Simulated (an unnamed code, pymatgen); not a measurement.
**Indexing a powder pattern**

The list is the powder pattern of one crystalline phase, taken with Mo Kα (mean) X-rays, λ = 0.71073 Å. Its formula is KAg. Its calculated density is 2.97 g/cm³.

Simulated with pymatgen: kinematic powder X-ray diffraction, neutral independent atoms without anomalous dispersion, Lorentz-polarisation factor of an unpolarised beam without monochromator; isotropic B of 1.02 Å² (Ag) and 1.29 Å² (K). In this Laue class inequivalent planes fall at the same angle; a line is named by one strong member, which may differ between radiations. Listed are lines of intensity 2 or more between 2° and 40°, the first 20.

```csv
2θ (°),d (Å),I
10.143,4.0198,10.1
10.261,3.9741,29.6
11.819,3.4514,100.0
16.673,2.4510,38.9
16.817,2.4302,37.9
19.554,2.0927,5.7
19.677,2.0797,11.2
19.739,2.0733,5.5
20.368,2.0099,7.0
20.605,1.9870,20.2
23.767,1.7257,12.5
25.757,1.5944,2.4
25.900,1.5858,2.4
26.042,1.5773,4.6
26.528,1.5488,17.0
26.714,1.5383,16.6
29.003,1.4192,6.1
29.258,1.4070,11.8
29.343,1.4031,5.8
31.041,1.3280,2.5
```

Find the lattice, the cell and the symmetry.

A cell with hexagonal axes accounts for every line: 1/d² = 4(h² + hk + k²)/(3a²) + l²/c². Least squares over the listed lines gives 4/(3a²) = 0.056442 and 1/c² = 0.006876 Å⁻².

```
2θ (°)  1/d² obs  hkl  1/d² calc
10.143   0.06188  003    0.06189
10.261   0.06332  101    0.06332
11.819   0.08394  012    0.08395
16.673   0.16646  104    0.16646
16.817   0.16933  110    0.16933
19.554   0.22835  015    0.22835
19.677   0.23120  113    0.23121
19.739   0.23265  021    0.23264
20.368   0.24755  006    0.24754
20.605   0.25328  202    0.25327
23.767   0.33578  024    0.33579
25.757   0.39338  107    0.39337
25.900   0.39768  205    0.39767
26.042   0.40198  211    0.40197
26.528   0.41685  116    0.41687
26.714   0.42261  122    0.42260
29.003   0.49652  018    0.49651
29.258   0.50510  214    0.50511
29.343   0.50797  300    0.50798
31.041   0.56698  125    0.56700
```

Cell: a = 4.8604 Å, c = 12.0595 Å; volume 246.7 Å³.

All indices obey -h+k+l=3n, so the lattice is rhombohedrally centred (R). The space group sets no further condition on zones or rows. Absences alone leave R3, R-3, R32, R3m and R-3m; intensities must choose among them.

Z = ρV/(1.6605 M) = 2.97 × 246.7/(1.6605 × 146.97) = 3.00, so Z = 3.

The pattern was computed from this structure, KAg, R-3m (no. 166):

| site | atom | x | y | z |
| --- | --- | --- | --- | --- |
| 3a | Ag | 0 | 0 | 0 |
| 3b | K | 2/3 | 1/3 | 5/6 |

The structure is made up (other elements in a known structure type) and was relaxed with DFT (r2SCAN) in that symmetry; it need not be stable.

Wall times of the underlying runs (KAg), all on 4 threads of Arm Neoverse N1, shared host:

| program | run | level | atoms | k-mesh | cutoff | wall time |
| --- | --- | --- | --- | --- | --- | --- |
| pymatgen | X-ray powder pattern | – | – | – | – | 2.1 s |
| unnamed code | cell relaxation | r2SCAN | 2 | 8×8×8 | 500 eV | 62 s |

[Logs are printed without paths, hosts, clocks, repeated set-up lines and the standing remarks that a program may print on its own settings, such as how far it seeks lower states.]

[A formula made up here can match a known compound.]
